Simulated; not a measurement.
# Stack of 2H-TiBr2 under Ga2S2, shifted by a third of the diagonal in a perpendicular field, part 2 of 2

Wanted: the out-of-plane response of the stack of 2H-TiBr2 under Ga2S2, shifted by a third of the diagonal. A positive field points along +c.

Plane-wave DFT, PBE-D3(BJ), built-in PAW (the session's first sound run).

So far. Step 9 (Response, atoms held): The induced dipole is that of a conductor 11.89 Å thick. Step 10 (With spin-orbit coupling, k-mesh 12×12×1): The gap is 0.36 eV. The band edges sampled here don't span that gap, so no ionisation energy or affinity is read off.

## 11. Spin splitting near the zone centre, field 0 (continued)

Groups of levels that meet at the zone centre and whose split, tested at two k, grows in proportion to k or stays under 1 meV; groups that fail this test are left out. Spin splitting, by row:

```csv
level at the first point (eV from the Fermi level),states,split at k = 0.031 1/A (eV),split over 2k (eV Å)
-0.2648,2,3.00e-4,0
0.7782,2,0.0067,0.1083
0.8442,2,0,0
0.9425,2,0,0
1.697,2,2.00e-4,0
2.408,2,0.0017,0.02748
```

## 12. With spin-orbit coupling, k-mesh 12×12×1, field 0.2 V/Å

This step: plane-wave DFT, PBE, fully relativistic PAW with spin-orbit coupling.

The same in a field along the normal.

File input.yaml:

```yaml
crystal:
  lattice:
    - [3.5179882655, 0.0, 0.0]
    - [-1.7589941328, 3.0466672081, 0.0]
    - [0.0, 0.0, 29.1853984893]
  atoms:
    - { symbol: Br, position: [0.3333333333, 0.6666666667, 0.3083733807] }
    - { symbol: Ti, position: [0.0, 0.0, 0.3655410661] }
    - { symbol: Br, position: [0.3333333333, 0.6666666667, 0.4224199428] }
    - { symbol: S, position: [0.6666666667, 0.3333333333, 0.5306689233] }
    - { symbol: Ga, position: [0.3333333333, 0.6666666667, 0.5692081052] }
    - { symbol: Ga, position: [0.3333333333, 0.6666666667, 0.6530057686] }
    - { symbol: S, position: [0.6666666667, 0.3333333333, 0.6916266193] }
kpoints:
  mp_grid: { grid: [12, 12, 1] }
  band_path: { path: [[0, 0, 0], [0.12, 0, 0]], npoints: 24 }
hamiltonian:
  xc: pbe
  pseudopotentials: { kind: paw_fr }
magnetization:
  noncollinear: true
  spin_orbit: true
scf:
  occupations: { method: fermi_dirac, width: 0.05 }
  convergence: { dr2_threshold: 1.0e-09 }
efield:
  axis: 3
  dipole_correction: true
  ramp_position: 0.97
  ramp_width: 0.06
  amplitude: 0.2
output:
  write_potential: true
  write_density: true
  volumetric_format: npy
```

Run with:

```sh
$ dft run input.yaml --threads 4 --pin off --max-ram 6144MiB --backend cpu --events-out ev --progress --plain --runs-dir out
```

The job ended after 88 s (4 threads of Arm Neoverse V2, shared host; peak memory 2.5 GiB).

This step gave:

| Quantity | Value |
| --- | --- |
| energy at zero smearing | -17443.0518 eV |
| dipole along the normal | 0.1315 e·Å |
| gap along the path | 0.9955 eV |
| smallest direct gap along the path | 1.031 eV |
| gap, the smaller of path and mesh | 0.6020 eV |

The dipole is 0.132 e·Å, and the gap 0.602 eV.

## 13. Spin splitting near the zone centre, field 0.2 V/Å

This step: plane-wave DFT, PBE, fully relativistic PAW with spin-orbit coupling; spin splitting near the zone centre.

Numbers from this step:

```
largest split over 2k that stays linear in k : 0.03879 eV Å
```

## 14. Varying the input: efield.amplitude = 0.2

This step: plane-wave DFT, PBE-D3(BJ), built-in PAW.

A run with a changed input: it repeats the earlier run at 0.1 V/Å with efield.amplitude from 0.1 to 0.2.

input.yaml, the sections that differ from step 12:

```yaml
kpoints:
  mp_grid: { grid: [18, 18, 1] }
  band_path:
    path: [[0, 0, 0], [0.5, 0, 0], [0.33333333, 0.33333333, 0], [0, 0, 0]]
    npoints: 16
hamiltonian:
  xc: pbe
  dispersion: d3bj
scf:
  occupations: { method: fermi_dirac, width: 0.05 }
  convergence: { dr2_threshold: 1.0e-10 }
# crystal, efield, output: as in step 12
# magnetization: removed
```

The job ended after 22 s (4 threads; peak memory 0.9 GiB).

Numbers from this step:

```yaml
dipole_along_the_normal: 0.1316 e·Å
gap_along_the_path: 0.6332 eV
smallest_direct_gap_along_the_path: 0.6562 eV
gap_the_smaller_of_path_and_mesh: 0.6332 eV
```

The electronic bands at the labelled points (eV, zero at the Fermi level of the run, which the smearing sets inside the gap):

```csv
point,band 29,band 30,band 31,band 32,band 33,band 34,band 35,band 36
Γ,-2.74,-2.74,-2.39,-0.38,0.69,0.69,0.78,0.78
halfway,-3.65,-3.46,-2.40,-0.79,0.70,0.76,0.90,1.16
M,-4.03,-4.00,-3.53,-1.08,0.34,0.62,1.05,1.13
halfway,-4.21,-3.94,-3.49,-0.69,0.67,0.84,1.21,1.31
K,-4.24,-3.86,-3.60,-0.30,0.36,0.59,1.29,1.38
halfway,-4.11,-3.95,-2.45,-0.77,0.61,0.92,0.94,1.46
Γ,-2.74,-2.74,-2.39,-0.38,0.69,0.69,0.78,0.78
```

```csv
quantity,this run,earlier run,difference
dipole along the normal (e·Å),0.1316,0.06278,0.069
gap along the path (eV),0.6332,0.5040,0.13
smallest direct gap along the path (eV),0.6562,0.5250,0.13
```

The applied field differs, and the slope found earlier predicts a dipole of 0.133 e·Å; this run gives 0.132 e·Å, in line with it.

Besides the dipole, what moves beyond 0.01 in its unit (for the dipole 0.5 % and 5e-5 e·Å): smallest direct gap along the path (+0.131 eV) and gap along the path (+0.129 eV).

## 15. A changed input

An input spoilt on purpose, to show how the run answers: it repeats the earlier run at 0.1 V/Å with efield.axis from 3 to 0, and scf.max_iter set to 60.

Edit input.yaml of step 14 so:

```diff
@@ -24,4 +24,5 @@
   convergence: { dr2_threshold: 1.0e-10 }
+  max_iter: 60
 efield:
-  axis: 3
+  axis: 0
   dipole_correction: true
@@ -29,3 +30,3 @@
   ramp_width: 0.06
-  amplitude: 0.2
+  amplitude: 0.1
 output:
```

Run time: 0.02 s. Hardware: 4 threads; peak memory 0.031 GiB.

The program refused the input before any cycle.

The program's message: “Error: invalid value for `efield.axis`: must be in [1, 3]; got 0”

The fault put into the input: an axis of 0, outside the range 1 to 3.

## 16. What came out

```
gap without field                                       : 0.388 eV
ionisation energy, upper face                           : 4.08 eV
electron affinity, upper face                           : 3.69 eV
step between the vacuum levels                          : 0.116 eV
equivalent conductor thickness, atoms held              : 11.9 Å
largest split over 2k that stays linear in k at 0 V/Å   : 0.108 eV Å
largest split over 2k that stays linear in k at 0.2 V/Å : 0.0388 eV Å
```

In words: The induced dipole equals that of a perfect conductor 11.89 Å thick, while the outer atoms lie 11.19 Å apart; an out-of-plane ε follows only once a thickness t is chosen, by 1 − 1/ε = 11.89 Å / t. The two faces differ: the vacuum level above lies 0.12 eV higher than the one below. The gap goes from 0.39 eV to 0.83 eV at 0.35 V/Å. With the field reversed the gap is 0.22 eV at -0.2 V/Å. Semilocal functionals give gaps that are too small, and excitons are not included. The field series itself is without spin-orbit coupling.

[Logs are printed without paths, hosts, clocks, repeated set-up lines and the standing remarks that a program may print on its own settings, such as how far it seeks lower states.]

[Hosts, paths, dates, database ids (printed as entryN), source tags and the programs' standing remarks are cut or masked in the printed files.]

[Maps of the electrostatic potential energy from the program leave out the sawtooth potential of an applied field or a dipole correction, so their vacuum need not be flat; planar profiles and work functions include it.]
